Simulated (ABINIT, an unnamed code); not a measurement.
# Tl2Se (Fm-3m): zone-centre phonons, part 2 of 3

Which modes does Tl2Se (Fm-3m) have at the zone centre?

ABINIT 10.8.3; DFT LDA, scalar-relativistic, plane waves, HGH norm-conserving pseudopotentials.

So far. Step 2 (Relaxation): The volume changes by -5.2 % from the cell with which this run began. Step 4 (Linear response at Γ): The acoustic modes at Γ come out as far as 1.6 cm⁻¹ from zero, where they should vanish, a small numerical error. The relaxed cell has a = 7.079 Å (conventional setting).

The structure was built from a prototype and need not be the compound's stable phase.

## Step 5: Zone-centre analysis

anaddb reads the merged derivatives and imposes the acoustic sum rule.

File anaddb.abi:

```
ddb_filepath "gamma_DDB"
output_file "anaddb.abo"
outdata_prefix "anaddb"
asr 1
chneut 1
enunit 2
eivec 1
nph1l 1
qph1l 0.0 0.0 0.0 1.0
```

File mrgddb.in:

```
gamma_DDB
merged
2
dfpt_gammao_DDB
gso_DDB
```

Command:

```console
mrgddb < mrgddb.in > mrgddb.log
OMP_NUM_THREADS=1 anaddb anaddb.abi > anaddb.log
```

anaddb.abo, the main output file:

```text
-outvars_anaddb: echo values of input variables ----------------------

 Miscellaneous information :
      enunit         2
       eivec         1
         asr         1
 First list of wavevector (reduced coord.) :
       nph1l         1
       qph1l
                     0.00000000E+00  0.00000000E+00  0.00000000E+00    1.000E+00

================================================================================

 read the DDB information and perform some checks

  ==== Info on the Cryst% object ====
 Real(R)+Recip(G) space primitive vectors, cartesian coordinates (Bohr,Bohr^-1):
 R(1)=  0.0000000  6.6883973  6.6883973  G(1)= -0.0747563  0.0747563  0.0747563
 R(2)=  6.6883973  0.0000000  6.6883973  G(2)=  0.0747563 -0.0747563  0.0747563
 R(3)=  6.6883973  6.6883973  0.0000000  G(3)=  0.0747563  0.0747563 -0.0747563
 Unit cell volume ucvol=  5.9840633E+02 bohr^3
 Angles (23,13,12)=  6.00000000E+01  6.00000000E+01  6.00000000E+01 degrees
 Time-reversal symmetry is present
 Reduced atomic positions [iatom, xred, symbol]:
    1)    0.0000000  0.0000000  0.0000000  Se
    2)    0.2500000  0.2500000  0.2500000  Tl
    3)    0.7500000  0.7500000  0.7500000  Tl

 DDB file with 3 blocks has been read.

================================================================================

 Treat the first list of vectors

  Phonon wavevector (reduced coordinates) :  0.00000  0.00000  0.00000
 Phonon energies in Hartree :
   0.000000E+00  0.000000E+00  0.000000E+00  2.864811E-04  2.864811E-04
   2.864811E-04  4.465658E-04  4.465658E-04  4.465658E-04
 Phonon energies in meV     :
-  0.000000E+00  0.000000E+00  0.000000E+00  7.795547E+00  7.795547E+00
-  7.795547E+00  1.215168E+01  1.215168E+01  1.215168E+01
 Phonon frequencies in cm-1    :
-  0.000000E+00  0.000000E+00  0.000000E+00  6.287532E+01  6.287532E+01
-  6.287532E+01  9.800987E+01  9.800987E+01  9.800987E+01
 Phonon frequencies in Thz     :
-  0.000000E+00  0.000000E+00  0.000000E+00  1.884955E+00  1.884955E+00
-  1.884955E+00  2.938262E+00  2.938262E+00  2.938262E+00
 Phonon energies in Kelvin  :
-  0.000000E+00  0.000000E+00  0.000000E+00  9.046356E+01  9.046356E+01
-  9.046356E+01  1.410143E+02  1.410143E+02  1.410143E+02

 Eigendisplacements
 (will be given, for each mode : in cartesian coordinates
   for each atom the real part of the displacement vector,
   then the imaginary part of the displacement vector - absolute values smaller than 1.0d-7 are set to zero)
  Mode number    1   Energy    0.000000E+00
 Attention : low frequency mode.
   (Could be unstable or acoustic mode)
-  1  0.00000000E+00  0.00000000E+00  1.06055154E-03
-     0.00000000E+00  0.00000000E+00  0.00000000E+00
-  2  0.00000000E+00  0.00000000E+00  1.06055139E-03
-     0.00000000E+00  0.00000000E+00  0.00000000E+00
-  3  0.00000000E+00  0.00000000E+00  1.06055139E-03
-     0.00000000E+00  0.00000000E+00  0.00000000E+00
  Mode number    2   Energy    0.000000E+00
 Attention : low frequency mode.
   (Could be unstable or acoustic mode)
-  1  0.00000000E+00 -1.06055154E-03  0.00000000E+00
-     0.00000000E+00  0.00000000E+00  0.00000000E+00
-  2  0.00000000E+00 -1.06055139E-03  0.00000000E+00
-     0.00000000E+00  0.00000000E+00  0.00000000E+00
-  3  0.00000000E+00 -1.06055139E-03  0.00000000E+00
-     0.00000000E+00  0.00000000E+00  0.00000000E+00
  Mode number    3   Energy    0.000000E+00
 Attention : low frequency mode.
   (Could be unstable or acoustic mode)
-  1  1.06055154E-03  0.00000000E+00  0.00000000E+00
-     0.00000000E+00  0.00000000E+00  0.00000000E+00
-  2  1.06055139E-03  0.00000000E+00  0.00000000E+00
-     0.00000000E+00  0.00000000E+00  0.00000000E+00
-  3  1.06055139E-03  0.00000000E+00  0.00000000E+00
-     0.00000000E+00  0.00000000E+00  0.00000000E+00
  Mode number    4   Energy    2.864811E-04
-  1  0.00000000E+00  0.00000000E+00  0.00000000E+00
-     0.00000000E+00  0.00000000E+00  0.00000000E+00
-  2  0.00000000E+00  0.00000000E+00  1.15846321E-03
-     0.00000000E+00  0.00000000E+00  0.00000000E+00
-  3  0.00000000E+00  0.00000000E+00 -1.15846321E-03
-     0.00000000E+00  0.00000000E+00  0.00000000E+00
  Mode number    5   Energy    2.864811E-04
-  1  0.00000000E+00  0.00000000E+00  0.00000000E+00
-     0.00000000E+00  0.00000000E+00  0.00000000E+00
-  2  0.00000000E+00 -1.15846321E-03  0.00000000E+00
-     0.00000000E+00  0.00000000E+00  0.00000000E+00
-  3  0.00000000E+00  1.15846321E-03  0.00000000E+00
-     0.00000000E+00  0.00000000E+00  0.00000000E+00
  Mode number    6   Energy    2.864811E-04
-  1  0.00000000E+00  0.00000000E+00  0.00000000E+00
-     0.00000000E+00  0.00000000E+00  0.00000000E+00
-  2  1.15846321E-03  0.00000000E+00  0.00000000E+00
-     0.00000000E+00  0.00000000E+00  0.00000000E+00
-  3 -1.15846321E-03  0.00000000E+00  0.00000000E+00
-     0.00000000E+00  0.00000000E+00  0.00000000E+00
  Mode number    7   Energy    4.465658E-04
-  1  0.00000000E+00  0.00000000E+00 -2.41304738E-03
-     0.00000000E+00  0.00000000E+00  0.00000000E+00
-  2  0.00000000E+00  0.00000000E+00  4.66119902E-04
-     0.00000000E+00  0.00000000E+00  0.00000000E+00
-  3  0.00000000E+00  0.00000000E+00  4.66119902E-04
-     0.00000000E+00  0.00000000E+00  0.00000000E+00
  Mode number    8   Energy    4.465658E-04
-  1  0.00000000E+00  2.41304738E-03  0.00000000E+00
-     0.00000000E+00  0.00000000E+00  0.00000000E+00
-  2  0.00000000E+00 -4.66119902E-04  0.00000000E+00
-     0.00000000E+00  0.00000000E+00  0.00000000E+00
-  3  0.00000000E+00 -4.66119902E-04  0.00000000E+00
-     0.00000000E+00  0.00000000E+00  0.00000000E+00
  Mode number    9   Energy    4.465658E-04
-  1  2.41304738E-03  0.00000000E+00  0.00000000E+00
-     0.00000000E+00  0.00000000E+00  0.00000000E+00
-  2 -4.66119902E-04  0.00000000E+00  0.00000000E+00
-     0.00000000E+00  0.00000000E+00  0.00000000E+00
-  3 -4.66119902E-04  0.00000000E+00  0.00000000E+00
-     0.00000000E+00  0.00000000E+00  0.00000000E+00

 Analysis of degeneracies and characters (maximum tolerance=1.00E-06 a.u.)
 For each vibration mode, or group of modes if degenerate,
 the characters are given for each symmetry operation (see the list in the log file).
 Symmetry characters of vibration mode #   1
       degenerate with vibration modes #   2 to    3
  3.0 -3.0 -1.0  1.0 -1.0  1.0 -1.0  1.0  1.0 -1.0 -1.0  1.0  1.0 -1.0 -1.0  1.0
  0.0 -0.0 -0.0  0.0  0.0 -0.0 -0.0  0.0  1.0 -1.0 -1.0  1.0 -1.0  1.0  1.0 -1.0
  0.0 -0.0  0.0 -0.0 -0.0  0.0 -0.0  0.0  1.0 -1.0  1.0 -1.0 -1.0  1.0 -1.0  1.0
 Symmetry characters of vibration mode #   4
       degenerate with vibration modes #   5 to    6
  3.0  3.0 -1.0 -1.0 -1.0 -1.0 -1.0 -1.0  1.0  1.0 -1.0 -1.0  1.0  1.0 -1.0 -1.0
  0.0  0.0  0.0  0.0 -0.0 -0.0 -0.0 -0.0  1.0  1.0 -1.0 -1.0 -1.0 -1.0  1.0  1.0
  0.0  0.0  0.0  0.0 -0.0 -0.0  0.0  0.0  1.0  1.0  1.0  1.0 -1.0 -1.0 -1.0 -1.0
 Symmetry characters of vibration mode #   7
       degenerate with vibration modes #   8 to    9
  3.0 -3.0 -1.0  1.0 -1.0  1.0 -1.0  1.0  1.0 -1.0 -1.0  1.0  1.0 -1.0 -1.0  1.0
  0.0 -0.0 -0.0  0.0  0.0 -0.0 -0.0  0.0  1.0 -1.0 -1.0  1.0 -1.0  1.0  1.0 -1.0
  0.0 -0.0  0.0 -0.0 -0.0  0.0 -0.0  0.0  1.0 -1.0  1.0 -1.0 -1.0  1.0 -1.0  1.0
-
```

This step gave:

| Property | Result |
| --- | --- |
| highest optical zone-centre mode (no LO-TO term) | 98.01 cm⁻¹ |

No LO-TO term; unit eigenvectors of the mass-weighted matrix, from anaddb's displacements. Modes at Γ, with each element's share of the kinetic energy:

```
mode  frequency (cm⁻¹)  symmetry  Se %  Tl %
   1               0.0  acoustic    16    84
   2               0.0  acoustic    16    84
   3               0.0  acoustic    16    84
   4              62.9       T2g     0   100
   5              62.9       T2g     0   100
   6              62.9       T2g     0   100
   7              98.0       T1u    84    16
   8              98.0       T1u    84    16
   9              98.0       T1u    84    16
```

Displacements in mode 5 (62.9 cm⁻¹), the largest set to 1:
```
Se1  0.00  0.00  0.00
Tl2  0.00 -1.00  0.00
Tl3  0.00  1.00  0.00
```

Displacements in mode 8 (98.0 cm⁻¹), the largest set to 1:
```
Se1  0.00  1.00  0.00
Tl2  0.00 -0.19  0.00
Tl3  0.00 -0.19  0.00
```

The rule moves no optical mode by more than 0.1 cm⁻¹.

## Step 6: Sum rules set otherwise (asr 0)

Without the rule the raw error of the acoustic modes shows.

anaddb.abi: that of step 5 with these lines changed.

```diff
@@ -3,4 +3,4 @@
 outdata_prefix "anaddb"
-asr 1
-chneut 1
+asr 0
+chneut 0
 enunit 2
```

mrgddb.in is that of step 5.

anaddb.abo, the main output file:

```text
-outvars_anaddb: echo values of input variables ----------------------

 Miscellaneous information :
      enunit         2
       eivec         1
      chneut         0
 First list of wavevector (reduced coord.) :
       nph1l         1
       qph1l
                     0.00000000E+00  0.00000000E+00  0.00000000E+00    1.000E+00

================================================================================

 read the DDB information and perform some checks

  ==== Info on the Cryst% object ====
 Real(R)+Recip(G) space primitive vectors, cartesian coordinates (Bohr,Bohr^-1):
 R(1)=  0.0000000  6.6883973  6.6883973  G(1)= -0.0747563  0.0747563  0.0747563
 R(2)=  6.6883973  0.0000000  6.6883973  G(2)=  0.0747563 -0.0747563  0.0747563
 R(3)=  6.6883973  6.6883973  0.0000000  G(3)=  0.0747563  0.0747563 -0.0747563
 Unit cell volume ucvol=  5.9840633E+02 bohr^3
 Angles (23,13,12)=  6.00000000E+01  6.00000000E+01  6.00000000E+01 degrees
 Time-reversal symmetry is present
 Reduced atomic positions [iatom, xred, symbol]:
    1)    0.0000000  0.0000000  0.0000000  Se
    2)    0.2500000  0.2500000  0.2500000  Tl
    3)    0.7500000  0.7500000  0.7500000  Tl

 DDB file with 3 blocks has been read.

================================================================================

 Treat the first list of vectors

  Phonon wavevector (reduced coordinates) :  0.00000  0.00000  0.00000
 Phonon energies in Hartree :
   7.448167E-06  7.448168E-06  7.448168E-06  2.864817E-04  2.864817E-04
   2.864817E-04  4.468862E-04  4.468862E-04  4.468862E-04
 Phonon energies in meV     :
-  2.026750E-01  2.026750E-01  2.026750E-01  7.795563E+00  7.795563E+00
-  7.795563E+00  1.216039E+01  1.216039E+01  1.216039E+01
 Phonon frequencies in cm-1    :
-  1.634684E+00  1.634684E+00  1.634684E+00  6.287546E+01  6.287546E+01
-  6.287546E+01  9.808019E+01  9.808019E+01  9.808019E+01
 Phonon frequencies in Thz     :
-  4.900659E-02  4.900659E-02  4.900659E-02  1.884959E+00  1.884959E+00
-  1.884959E+00  2.940370E+00  2.940370E+00  2.940370E+00
 Phonon energies in Kelvin  :
-  2.351945E+00  2.351945E+00  2.351945E+00  9.046375E+01  9.046375E+01
-  9.046375E+01  1.411155E+02  1.411155E+02  1.411155E+02

 Eigendisplacements
 (will be given, for each mode : in cartesian coordinates
   for each atom the real part of the displacement vector,
   then the imaginary part of the displacement vector - absolute values smaller than 1.0d-7 are set to zero)
  Mode number    1   Energy    7.448167E-06
 Attention : low frequency mode.
   (Could be unstable or acoustic mode)
-  1  0.00000000E+00  0.00000000E+00 -1.05903303E-03
-     0.00000000E+00  0.00000000E+00  0.00000000E+00
-  2  0.00000000E+00  0.00000000E+00 -1.06084447E-03
-     0.00000000E+00  0.00000000E+00  0.00000000E+00
-  3  0.00000000E+00  0.00000000E+00 -1.06084447E-03
-     0.00000000E+00  0.00000000E+00  0.00000000E+00
  Mode number    2   Energy    7.448168E-06
 Attention : low frequency mode.
   (Could be unstable or acoustic mode)
-  1  0.00000000E+00 -1.05903303E-03  0.00000000E+00
-     0.00000000E+00  0.00000000E+00  0.00000000E+00
-  2  0.00000000E+00 -1.06084447E-03  0.00000000E+00
-     0.00000000E+00  0.00000000E+00  0.00000000E+00
-  3  0.00000000E+00 -1.06084447E-03  0.00000000E+00
-     0.00000000E+00  0.00000000E+00  0.00000000E+00
  Mode number    3   Energy    7.448168E-06
 Attention : low frequency mode.
   (Could be unstable or acoustic mode)
-  1  1.05903303E-03  0.00000000E+00  0.00000000E+00
-     0.00000000E+00  0.00000000E+00  0.00000000E+00
-  2  1.06084447E-03  0.00000000E+00  0.00000000E+00
-     0.00000000E+00  0.00000000E+00  0.00000000E+00
-  3  1.06084447E-03  0.00000000E+00  0.00000000E+00
-     0.00000000E+00  0.00000000E+00  0.00000000E+00
  Mode number    4   Energy    2.864817E-04
-  1  0.00000000E+00  0.00000000E+00  0.00000000E+00
-     0.00000000E+00  0.00000000E+00  0.00000000E+00
-  2  0.00000000E+00  0.00000000E+00  1.15846321E-03
-     0.00000000E+00  0.00000000E+00  0.00000000E+00
-  3  0.00000000E+00  0.00000000E+00 -1.15846321E-03
-     0.00000000E+00  0.00000000E+00  0.00000000E+00
  Mode number    5   Energy    2.864817E-04
-  1  0.00000000E+00  0.00000000E+00  0.00000000E+00
-     0.00000000E+00  0.00000000E+00  0.00000000E+00
-  2  0.00000000E+00 -1.15846321E-03  0.00000000E+00
-     0.00000000E+00  0.00000000E+00  0.00000000E+00
-  3  0.00000000E+00  1.15846321E-03  0.00000000E+00
-     0.00000000E+00  0.00000000E+00  0.00000000E+00
  Mode number    6   Energy    2.864817E-04
-  1  0.00000000E+00  0.00000000E+00  0.00000000E+00
-     0.00000000E+00  0.00000000E+00  0.00000000E+00
-  2  1.15846321E-03  0.00000000E+00  0.00000000E+00
-     0.00000000E+00  0.00000000E+00  0.00000000E+00
-  3 -1.15846321E-03  0.00000000E+00  0.00000000E+00
-     0.00000000E+00  0.00000000E+00  0.00000000E+00
  Mode number    7   Energy    4.468862E-04
-  1  0.00000000E+00  0.00000000E+00 -2.41371421E-03
-     0.00000000E+00  0.00000000E+00  0.00000000E+00
-  2  0.00000000E+00  0.00000000E+00  4.65452507E-04
-     0.00000000E+00  0.00000000E+00  0.00000000E+00
-  3  0.00000000E+00  0.00000000E+00  4.65452507E-04
-     0.00000000E+00  0.00000000E+00  0.00000000E+00
  Mode number    8   Energy    4.468862E-04
-  1  0.00000000E+00  2.41371421E-03  0.00000000E+00
-     0.00000000E+00  0.00000000E+00  0.00000000E+00
-  2  0.00000000E+00 -4.65452507E-04  0.00000000E+00
-     0.00000000E+00  0.00000000E+00  0.00000000E+00
-  3  0.00000000E+00 -4.65452507E-04  0.00000000E+00
-     0.00000000E+00  0.00000000E+00  0.00000000E+00
  Mode number    9   Energy    4.468862E-04
-  1  2.41371421E-03  0.00000000E+00  0.00000000E+00
-     0.00000000E+00  0.00000000E+00  0.00000000E+00
-  2 -4.65452508E-04  0.00000000E+00  0.00000000E+00
-     0.00000000E+00  0.00000000E+00  0.00000000E+00
-  3 -4.65452508E-04  0.00000000E+00  0.00000000E+00
-     0.00000000E+00  0.00000000E+00  0.00000000E+00

 Analysis of degeneracies and characters (maximum tolerance=1.00E-06 a.u.)
 For each vibration mode, or group of modes if degenerate,
 the characters are given for each symmetry operation (see the list in the log file).
 Symmetry characters of vibration mode #   1
       degenerate with vibration modes #   2 to    3
  3.0 -3.0 -1.0  1.0 -1.0  1.0 -1.0  1.0  1.0 -1.0 -1.0  1.0  1.0 -1.0 -1.0  1.0
  0.0 -0.0 -0.0  0.0  0.0 -0.0 -0.0  0.0  1.0 -1.0 -1.0  1.0 -1.0  1.0  1.0 -1.0
  0.0 -0.0  0.0 -0.0 -0.0  0.0 -0.0  0.0  1.0 -1.0  1.0 -1.0 -1.0  1.0 -1.0  1.0
 Symmetry characters of vibration mode #   4
       degenerate with vibration modes #   5 to    6
  3.0  3.0 -1.0 -1.0 -1.0 -1.0 -1.0 -1.0  1.0  1.0 -1.0 -1.0  1.0  1.0 -1.0 -1.0
 -0.0 -0.0  0.0  0.0  0.0  0.0  0.0  0.0  1.0  1.0 -1.0 -1.0 -1.0 -1.0  1.0  1.0
 -0.0 -0.0 -0.0 -0.0  0.0  0.0  0.0  0.0  1.0  1.0  1.0  1.0 -1.0 -1.0 -1.0 -1.0
 Symmetry characters of vibration mode #   7
       degenerate with vibration modes #   8 to    9
  3.0 -3.0 -1.0  1.0 -1.0  1.0 -1.0  1.0  1.0 -1.0 -1.0  1.0  1.0 -1.0 -1.0  1.0
  0.0 -0.0 -0.0  0.0  0.0 -0.0 -0.0  0.0  1.0 -1.0 -1.0  1.0 -1.0  1.0  1.0 -1.0
  0.0 -0.0  0.0 -0.0 -0.0  0.0 -0.0  0.0  1.0 -1.0  1.0 -1.0 -1.0  1.0 -1.0  1.0
-
```

Read from the output:

```yaml
highest_optical_zone_centre_mode_no_lo_to_term: 98.08 cm⁻¹
```

Zone-centre frequencies as printed; negative means imaginary. Modes:

```
mode  frequency (cm⁻¹)
   1              1.63
   2              1.63
   3              1.63
   4             62.88
   5             62.88
   6             62.88
   7             98.08
   8             98.08
   9             98.08
```

[end of part 2 of 3]

[Host names and launcher messages were left out of these logs when they were recorded.]

[Logs are printed without paths, hosts, clocks, repeated set-up lines and the standing remarks that a program may print on its own settings, such as how far it seeks lower states.]

[Hosts, paths, dates, database ids (printed as entryN), source tags and the programs' standing remarks are cut or masked in the printed files.]
